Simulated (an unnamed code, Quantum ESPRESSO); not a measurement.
# Mode couplings of AgAu in the L10 ordering in a second program

Aim: mode couplings and λ of AgAu in the L10 ordering by double-delta sums in Quantum ESPRESSO. The first relaxation steps of the session are not shown, so no cell shown is the starting entry, unless a step says so.

Program: the unnamed code and Quantum ESPRESSO 7.5. Level of theory: DFT LDA, scalar-relativistic, plane waves, PAW, in the first sound run; inputs show where later runs differ. Results are calculated unless marked as measured.

The structure was built from a prototype and need not be the compound's stable phase.

### Step 1. The cell after earlier relaxation steps

It takes space group P4/mmm (No. 123, tetragonal). Conventional cell: a = 2.809 Å, b = 2.809 Å, c = 4.115 Å, α = 90.00°, β = 90.00°, γ = 90.00°. Ag has 4 Ag at 2.81 Å and 8 Au at 2.86 Å nearest. Nearest to Au lie 4 Au at 2.81 Å and 8 Ag at 2.86 Å. Farther neighbours are not listed.

### Step 2. Tight relaxation

Phonons are second derivatives about the minimum, so the remaining forces must be small: the thresholds are tightened. Earlier relaxation steps are not shown.

File input.yaml:

```yaml
crystal:
  lattice:
    - [2.8090446516, 0.0, 0.0]
    - [0.0, 2.8090446516, 0.0]
    - [0.0, 0.0, 4.115304954]
  atoms:
    - { symbol: Ag, position: [0.0, 0.0, 0.0] }
    - { symbol: Au, position: [0.5, 0.5, 0.5] }
kpoints:
  mp_grid: { grid: [10, 10, 8] }
hamiltonian:
  xc: lda
scf:
  occupations: { method: methfessel_paxton, width: 0.2 }
output:
  forces: true
  stress: true
  eigenvalues: true
relax:
  adjacent_minimum: "off"
  f_tol: 0.001
  max_steps: 60
  cell: { stress_tol: 0.01 }
```

Started as:

```
$ dft run input.yaml --threads 4 --pin off --max-ram 8192MiB --backend cpu --events-out ev --progress --plain --runs-dir out
```

Numbers of over 12 decimals in the logs are rounded to 6 here.

What it wrote:

```text
[the first part of the log is left out]
  E_xc         = -411.485587
  E_vxc        = -511.049666  (∫ρ·V_xc dr)
  E_paw        = -13193.449276  (= ΣΔE_a)
  E_vpaw       = -779.816088  (= ΣTr[D̂ρ^β])
  E_aug_tail   = 0.001541  (compensation charges beyond the density's cutoff)
  E_ewald      = -5928.973620
  E_core_change = 1.247525  (= ΣΔE_core)
  E_smearing   = -0.002134  (= −TS)
  E_closure    = 0.000000  (closes the sum)
  Σ components = -20323.219275   (vs F -20323.219275, Δ=0.00e0)
--- Forces (eV/Å), atoms counted from 1 ---
  atom   1  Ag    -0.00000000    -0.00000000     0.00000000
  atom   2  Au     0.00000000     0.00000000     0.00000000
  max |Σ_I F_I| component: 1.25e-28 eV/Å
--- Stress (GPa, compression-positive) ---
        0.002245       0.000000       0.000000
        0.000000       0.002245       0.000000
        0.000000       0.000000       0.001646
  P = ⅓ Tr σ = 0.0020 GPa (0.020 kbar)
--- Band table (eV; the first three rows and the last of 105) ---
  k-point 0: bands = ["-85.9527", "-71.9832", "-37.2752", "-37.2011", "-37.2011", "-35.5209", "-35.4806", "-35.4806", "10.3945", "12.7605", "12.9420", "14.7338", "14.9980", "14.9980", "16.1490", "16.3227", "17.5252", "17.6956", "17.6956", "20.6465", "26.0850", "30.6538", "30.6538"]
  k-point 1: bands = ["-85.9527", "-71.9832", "-37.2744", "-37.2010", "-37.2010", "-35.5221", "-35.4807", "-35.4807", "10.5566", "12.8320", "12.9992", "14.6567", "15.0715", "15.0715", "16.0619", "16.3467", "17.4965", "17.5553", "17.5553", "19.6793", "27.3257", "30.9875", "30.9875"]
  k-point 2: bands = ["-85.9527", "-71.9832", "-37.2726", "-37.2007", "-37.2007", "-35.5249", "-35.4811", "-35.4811", "11.0145", "13.0201", "13.1638", "14.4445", "15.2860", "15.2860", "15.8351", "16.4100", "17.1862", "17.1862", "17.4219", "17.9577", "29.8724", "31.9273", "31.9273"]
  k-point 104: bands = ["-85.9409", "-71.9662", "-37.3417", "-37.3417", "-37.2423", "-35.5897", "-35.5897", "-35.5071", "13.5225", "13.7897", "14.5074", "14.5074", "14.5241", "14.5241", "16.0260", "16.4227", "17.2585", "18.3609", "25.2598", "25.5905", "25.5905", "26.5785", "26.5785"]
--- Relaxed structure (5 steps of the walk, 4 accepted, 1 SCFs on fresh bases) ---
  F+E_penalty+E_count = -20323.21927512 eV   max|allowed force component| = 6.350e-29 eV/Å   (the final SCF, on the basis selected at the relaxed cell)
  cell:  # Å, volume = 32.4762 Å³
    - [2.813348, 0, 0.0]
    - [0, 2.813348, 0.0]
    - [0.0, 0.0, 4.103151]
  atoms:
    - { symbol: Ag, position: [0, 0, 0.0] }
    - { symbol: Au, position: [0.500000, 0.500000, 0.500000] }
```

Elapsed: 6 s, on 4 threads of Arm Neoverse V1, shared host; peak memory 0.36 GiB.

The steps of the relaxation:

```tsv
step	energy less that of the first step (eV)	largest force component (eV/Å)	pressure (GPa)	volume (Å³)
1	0.0000	0.0000	0.02	32.47
2	0.0000	0.0000	-0.01	32.48
3	0.0000	0.0000	0.30	32.42
4	0.0000	0.0000	-0.02	32.48
5	0.0000	0.0000	0.00	32.48
6	0.0000	0.0000	0.00	32.48
```

The log counts 1 steps on a newly chosen plane-wave basis, not all of them marked here; energy and pressure can jump at such steps. Relaxation step 3 was tried and not accepted.

```tsv
conventional cell, symmetrised	before	after	change
a (Å)	2.809	2.813	+0.2 %
b (Å)	2.809	2.813	+0.2 %
c (Å)	4.115	4.103	-0.3 %
volume (Å³/atom)	16.24	16.24	+0.0 %
```

The relaxed structure:

```xyz
2
Lattice="2.8133 0.0000 0.0000 0.0000 2.8133 0.0000 0.0000 0.0000 4.1032" Properties=species:S:1:pos:R:3 pbc="T T T"
Ag    0.0000    0.0000    0.0000
Au    1.4067    1.4067    2.0516
```

This step gave:

| Item | Value |
| --- | --- |
| pressure | 0.002045 GPa |
| volume per atom | 16.24 Å³ |
| metallic on mesh | yes |
| gap on the k-mesh | 0 eV |

The largest force is now zero by symmetry and the largest stress component 0.0022 GPa.

### Step 3. Ground state with pw.x

ph.x needs a tightly converged ground state on the same k mesh; the cell is that of the step before.

This step: DFT LDA, scalar-relativistic, plane waves, GBRV ultrasoft pseudopotentials (Quantum ESPRESSO 7.5).

File pw.in:

```
 &control
    calculation='scf',
    prefix='x',
    outdir='./tmp',
    pseudo_dir='./pseudo',
    tprnfor=.true.,
    tstress=.true.,
 /
 &system
    ibrav=6,
    celldm(1)=5.31645809,
    celldm(3)=1.45845816,
    nat=2,
    ntyp=2,
    ecutwfc=45.0,
    ecutrho=360.0,
    occupations='smearing',
    smearing='gaussian',
    degauss=0.01469973,
    nbnd=25,
 /
 &electrons
    conv_thr=1.0d-11,
    mixing_beta=0.5,
 /
ATOMIC_SPECIES
 Ag    107.8682  Ag.upf
 Au    196.9666  Au.upf
ATOMIC_POSITIONS crystal
 Ag     0.000000000   0.000000000   0.000000000
 Au     0.500000000   0.500000000   0.500000000
K_POINTS automatic
 8 8 6 0 0 0
```

Started as:

```
$ OMP_NUM_THREADS=1 mpirun -n 4 pw.x -nk 4 -in pw.in > pw.x.log
```

What it wrote:

```text
Program PWSCF v.7.5

     This program is part of the open-source Quantum ESPRESSO suite
     for quantum simulation of materials; please cite
         "P. Giannozzi et al., J. Phys.:Condens. Matter 21 395502 (2009);
         "P. Giannozzi et al., J. Phys.:Condens. Matter 29 465901 (2017);
         "P. Giannozzi et al., J. Chem. Phys. 152 154105 (2020);
     in publications or presentations arising from this work. More details at

     G-vector sticks info
     --------------------
     sticks:   dense  smooth     PW     G-vecs:    dense   smooth      PW
     Sum         805     405    137                25283     8893    1659

     Using Slab Decomposition

     bravais-lattice index     =            6
     lattice parameter (alat)  =       5.3165  a.u.
     unit-cell volume          =     219.1599 (a.u.)^3
     number of atoms/cell      =            2
     number of atomic types    =            2
     number of electrons       =        30.00
     number of Kohn-Sham states=           25
     kinetic-energy cutoff     =      45.0000  Ry
     charge density cutoff     =     360.0000  Ry
     scf convergence threshold =      1.0E-11
     mixing beta               =       0.5000
     number of iterations used =            8  plain     mixing
     Exchange-correlation= SLA  PZ   NOGX NOGC
                           (   1   1   0   0   0   0   0)

     celldm(1)=   5.316458  celldm(2)=   0.000000  celldm(3)=   1.458458
     celldm(4)=   0.000000  celldm(5)=   0.000000  celldm(6)=   0.000000

     crystal axes: (cart. coord. in units of alat)
               a(1) = (   1.000000   0.000000   0.000000 )
               a(2) = (   0.000000   1.000000   0.000000 )
               a(3) = (   0.000000   0.000000   1.458458 )

     reciprocal axes: (cart. coord. in units 2 pi/alat)
               b(1) = (  1.000000  0.000000  0.000000 )
               b(2) = (  0.000000  1.000000  0.000000 )
               b(3) = (  0.000000  0.000000  0.685656 )

     PseudoPot. # 1 for Ag read from file:
     ./pseudo/Ag.upf
     Pseudo is Ultrasoft + core correction, Zval = 19.0
     Using radial grid of  887 points,  6 beta functions with:
                l(1) =   0
                l(2) =   0
                l(3) =   1
                l(4) =   1
                l(5) =   2
                l(6) =   2
     Q(r) pseudized with  6 coefficients,  rinner =    1.300   1.300   1.300
                                                       1.300   1.300

     PseudoPot. # 2 for Au read from file:
     ./pseudo/Au.upf
     Pseudo is Ultrasoft + core correction, Zval = 11.0
     Using radial grid of  985 points,  7 beta functions with:
                l(1) =   0
                l(2) =   0
                l(3) =   1
                l(4) =   1
                l(5) =   2
                l(6) =   2
                l(7) =   3
     Q(r) pseudized with  6 coefficients,  rinner =    1.900   1.900   1.900
                                                       1.900   1.900   1.900
                                                       1.900

     atomic species   valence    mass     pseudopotential
     Ag               19.00   107.86820     Ag( 1.00)
     Au               11.00   196.96660     Au( 1.00)

     16 Sym. Ops., with inversion, found

   Cartesian axes

     site n.     atom                  positions (alat units)
         1        Ag     tau(   1) = (   0.0000000   0.0000000   0.0000000  )
         2        Au     tau(   2) = (   0.5000000   0.5000000   0.7292291  )

     number of k points=    60  Gaussian smearing, width (Ry)=  0.0147
                       cart. coord. in units 2pi/alat
        k(    1) = (   0.0000000   0.0000000   0.0000000), wk =   0.0052083
        k(    2) = (   0.0000000   0.0000000   0.1142759), wk =   0.0104167
        k(    3) = (   0.0000000   0.0000000   0.2285519), wk =   0.0104167
        k(    4) = (   0.0000000   0.0000000  -0.3428278), wk =   0.0052083
        k(    5) = (   0.0000000   0.1250000   0.0000000), wk =   0.0208333
        k(    6) = (   0.0000000   0.1250000   0.1142759), wk =   0.0416667
        k(    7) = (   0.0000000   0.1250000   0.2285519), wk =   0.0416667
        k(    8) = (   0.0000000   0.1250000  -0.3428278), wk =   0.0208333
        k(    9) = (   0.0000000   0.2500000   0.0000000), wk =   0.0208333
        k(   10) = (   0.0000000   0.2500000   0.1142759), wk =   0.0416667
        k(   11) = (   0.0000000   0.2500000   0.2285519), wk =   0.0416667
        k(   12) = (   0.0000000   0.2500000  -0.3428278), wk =   0.0208333
        k(   13) = (   0.0000000   0.3750000   0.0000000), wk =   0.0208333
        k(   14) = (   0.0000000   0.3750000   0.1142759), wk =   0.0416667
        k(   15) = (   0.0000000   0.3750000   0.2285519), wk =   0.0416667
        k(   16) = (   0.0000000   0.3750000  -0.3428278), wk =   0.0208333
[...]
k(   53) = (   0.3750000  -0.5000000   0.0000000), wk =   0.0208333
        k(   54) = (   0.3750000  -0.5000000   0.1142759), wk =   0.0416667
        k(   55) = (   0.3750000  -0.5000000   0.2285519), wk =   0.0416667
        k(   56) = (   0.3750000  -0.5000000  -0.3428278), wk =   0.0208333
        k(   57) = (  -0.5000000  -0.5000000   0.0000000), wk =   0.0052083
        k(   58) = (  -0.5000000  -0.5000000   0.1142759), wk =   0.0104167
        k(   59) = (  -0.5000000  -0.5000000   0.2285519), wk =   0.0104167
        k(   60) = (  -0.5000000  -0.5000000  -0.3428278), wk =   0.0052083

     Dense  grid:    25283 G-vectors     FFT dimensions: (  36,  36,  48)

     Smooth grid:     8893 G-vectors     FFT dimensions: (  24,  24,  36)

     Check: negative core charge=   -0.000002

     Initial potential from superposition of free atoms

     starting charge      29.4999, renormalised to      30.0000
     Starting wfcs are   22 randomized atomic wfcs +    3 random wfcs

     Self-consistent Calculation

     iteration #  1     ecut=    45.00 Ry     beta= 0.50
     Davidson diagonalization with overlap
     ethr =  1.00E-02,  avg # of iterations =  4.7

     total energy              =    -410.29183630 Ry
     estimated scf accuracy    <       0.91298397 Ry

     iteration #  2     ecut=    45.00 Ry     beta= 0.50
     Davidson diagonalization with overlap
     ethr =  3.04E-03,  avg # of iterations =  2.0

     total energy              =    -410.55979568 Ry
     estimated scf accuracy    <       0.35823552 Ry

     iteration #  3     ecut=    45.00 Ry     beta= 0.50
     Davidson diagonalization with overlap
     ethr =  1.19E-03,  avg # of iterations =  1.9

[...]
-74.6085 -38.1603 -38.1075 -38.1075   7.7713  10.1391  10.3214  12.1148
    12.3757  12.3757  13.5254  13.7046  14.8854  15.0674  15.0674  18.0208
    23.4584  28.0760  28.0760  32.7290  35.2588  36.3935  36.4453  36.8819
    36.8819

          k = 0.0000 0.0000 0.1143 (  1113 PWs)   bands (ev):

   -74.6085 -38.1606 -38.1076 -38.1076   8.0561  10.2630  10.4223  11.9800
    12.5056  12.5056  13.3746  13.7467  14.8249  14.8249  14.8352  16.4937
    25.4729  28.6603  28.6603  32.9692  35.0630  35.6791  36.3723  36.4232
    36.4232

          k = 0.0000 0.0000 0.2286 (  1124 PWs)   bands (ev):

   -74.6084 -38.1614 -38.1078 -38.1078   8.8043  10.5454  10.7016  11.6338
    12.8740  12.8740  13.0371  13.8451  14.2445  14.2445  14.2681  14.7207
    29.1770  30.2323  30.2323  33.5078  34.4211  34.8446  34.8446  35.0394
    36.1779

          k = 0.0000 0.0000-0.3428 (  1136 PWs)   bands (ev):

   -74.6084 -38.1619 -38.1080 -38.1080   9.3775  10.6938  10.9921  11.3103
    12.9761  13.0375  13.2697  13.2697  13.7487  13.7487  13.9054  14.6524
    32.0265  32.0265  32.1683  32.9569  32.9569  33.7306  33.8240  35.0923
    36.0390

          k = 0.0000 0.1250 0.0000 (  1113 PWs)   bands (ev):

   -74.6072 -38.1586 -38.1253 -38.1062   8.1391  10.3241  10.5586  12.2404
    12.2631  12.4760  13.5667  13.5868  14.2271  14.6336  14.9763  19.2218
    23.3075  26.3454  28.7550  32.9957  34.6244  35.9771  36.0810  37.6084
    38.0615

          k = 0.0000 0.1250 0.1143 (  1117 PWs)   bands (ev):

   -74.6072 -38.1590 -38.1254 -38.1063   8.4062  10.4371  10.6661  12.0547
[...]
38.0595

          k = 0.0000 0.1250 0.2286 (  1117 PWs)   bands (ev):

[...]
38.1603

          k = 0.0000 0.1250-0.3428 (  1128 PWs)   bands (ev):

[...]
38.3816

          k = 0.0000 0.2500 0.0000 (  1127 PWs)   bands (ev):

[...]
38.4897

          k = 0.0000 0.2500 0.1143 (  1120 PWs)   bands (ev):

[...]
38.5075

          k = 0.0000 0.2500 0.2286 (  1113 PWs)   bands (ev):

[...]
38.5173

          k = 0.0000 0.2500-0.3428 (  1114 PWs)   bands (ev):

[...]
38.5574

          k = 0.0000 0.3750 0.0000 (  1112 PWs)   bands (ev):

[...]
38.4845

          k = 0.0000 0.3750 0.1143 (  1117 PWs)   bands (ev):

[...]
38.5292

          k = 0.0000 0.3750 0.2286 (  1127 PWs)   bands (ev):

[...]
38.5334

          k = 0.0000 0.3750-0.3428 (  1124 PWs)   bands (ev):

[...]
k = 0.0000-0.5000 0.0000 (  1116 PWs)   bands (ev):

[...]
k = 0.0000-0.5000 0.1143 (  1122 PWs)   bands (ev):

[...]
k = 0.0000-0.5000 0.2286 (  1136 PWs)   bands (ev):

[...]
k = 0.0000-0.5000-0.3428 (  1124 PWs)   bands (ev):

[...]
k = 0.1250 0.1250 0.0000 (  1120 PWs)   bands (ev):

[...]
k = 0.1250 0.1250 0.1143 (  1120 PWs)   bands (ev):

[...]
k = 0.1250 0.1250 0.2286 (  1120 PWs)   bands (ev):

[...]
k = 0.1250 0.1250-0.3428 (  1118 PWs)   bands (ev):

[...]
k = 0.1250 0.2500 0.0000 (  1127 PWs)   bands (ev):

[...]
k = 0.1250 0.2500-0.3428 (  1124 PWs)   bands (ev):

[...]
k = 0.1250 0.3750-0.3428 (  1128 PWs)   bands (ev):

[...]
k = 0.1250-0.5000 0.0000 (  1118 PWs)   bands (ev):

[...]
k = 0.1250-0.5000 0.1143 (  1118 PWs)   bands (ev):

[...]
k = 0.1250-0.5000 0.2286 (  1118 PWs)   bands (ev):

[...]
k = 0.1250-0.5000-0.3428 (  1128 PWs)   bands (ev):

[...]
k = 0.2500 0.2500 0.1143 (  1112 PWs)   bands (ev):

[...]
k = 0.2500 0.2500 0.2286 (  1115 PWs)   bands (ev):

[...]
k = 0.2500 0.2500-0.3428 (  1112 PWs)   bands (ev):

[...]
k = 0.2500 0.3750 0.0000 (  1120 PWs)   bands (ev):

[...]
k = 0.2500 0.3750 0.1143 (  1118 PWs)   bands (ev):

[...]
k = 0.2500 0.3750 0.2286 (  1113 PWs)   bands (ev):

[...]
k = 0.2500 0.3750-0.3428 (  1108 PWs)   bands (ev):

[...]
k = 0.2500-0.5000 0.0000 (  1122 PWs)   bands (ev):

[...]
k = 0.2500-0.5000 0.1143 (  1120 PWs)   bands (ev):

[...]
k = 0.2500-0.5000 0.2286 (  1122 PWs)   bands (ev):

[...]
k = 0.2500-0.5000-0.3428 (  1116 PWs)   bands (ev):

[...]
k = 0.3750 0.3750 0.0000 (  1112 PWs)   bands (ev):

[...]
k = 0.3750 0.3750 0.1143 (  1120 PWs)   bands (ev):

[...]
k = 0.3750 0.3750 0.2286 (  1109 PWs)   bands (ev):

[...]
k = 0.3750 0.3750-0.3428 (  1102 PWs)   bands (ev):

[...]
k = 0.3750-0.5000 0.0000 (  1116 PWs)   bands (ev):

[...]
36.3414

          k = 0.3750-0.5000 0.1143 (  1118 PWs)   bands (ev):

[...]
37.9807

          k = 0.3750-0.5000 0.2286 (  1104 PWs)   bands (ev):

[...]
38.5448

          k = 0.3750-0.5000-0.3428 (  1104 PWs)   bands (ev):

[...]
38.5215

          k =-0.5000-0.5000 0.0000 (  1096 PWs)   bands (ev):

[...]
36.1725

          k =-0.5000-0.5000 0.1143 (  1100 PWs)   bands (ev):

[...]
14.2205  14.2205  14.2467  14.6460  14.7073  15.7222  19.4907  19.4907
    22.9307  25.0578  26.9462  26.9570  26.9570  27.3392  35.6199  36.6715
    36.6717

          k =-0.5000-0.5000 0.2286 (  1100 PWs)   bands (ev):

   -74.5911 -38.2155 -38.2155 -38.1396  10.6258  10.8541  11.0597  11.0597
    12.9951  12.9951  13.7269  14.1577  14.6465  15.7229  21.3272  21.3272
    22.7524  24.5321  25.4827  25.4827  26.0235  27.3444  37.9703  37.9703
    38.4428

          k =-0.5000-0.5000-0.3428 (  1072 PWs)   bands (ev):

   -74.5911 -38.2153 -38.2153 -38.1394  10.8918  11.1706  11.8838  11.8838
    11.8997  11.8997  13.4032  13.7991  14.6467  15.7232  22.6581  22.9586
    22.9586  23.9631  23.9631  24.3166  25.6974  27.3364  38.5260  38.5263
    38.5263

     the Fermi energy is    17.2920 ev

!    total energy              =    -410.63521969 Ry
     estimated scf accuracy    <          1.4E-12 Ry
     smearing contrib. (-TS)   =      -0.00105635 Ry
     internal energy E=F+TS    =    -410.63416334 Ry

     The total energy is F=E-TS. E is the sum of the following terms:
     one-electron contribution =    -125.95281546 Ry
     hartree contribution      =      86.94811579 Ry
     xc contribution           =     -90.78489933 Ry
     ewald contribution        =    -280.84456434 Ry

     convergence has been achieved in  11 iterations

     Forces acting on atoms (cartesian axes, Ry/au):

     atom    1 type  1   force =     0.00000000    0.00000000    0.00000000
     atom    2 type  2   force =     0.00000000    0.00000000    0.00000000

     Total force =     0.000000     Total SCF correction =     0.000000

     Computing stress (Cartesian axis) and pressure

          total   stress  (Ry/bohr**3)                   (kbar)     P=       -3.71
  -0.00000306   0.00000000   0.00000000           -0.45        0.00        0.00
   0.00000000  -0.00000306   0.00000000            0.00       -0.45        0.00
   0.00000000   0.00000000  -0.00006946            0.00        0.00      -10.22

     Writing all to output data dir ./tmp/x.save/ :
     XML data file, charge density, pseudopotentials, collected wavefunctions

   JOB DONE.
```

Numbers from this step:

```
pressure : -0.3707 GPa
```

With these potentials, mesh and smearing the cell is at -0.37 GPa.

(Continued in part 2 of 5.)

[Logs are printed without paths, hosts, clocks, repeated set-up lines and the standing remarks that a program may print on its own settings, such as how far it seeks lower states.]

[Hosts, paths, dates, database ids (printed as entryN), source tags and the programs' standing remarks are cut or masked in the printed files.]
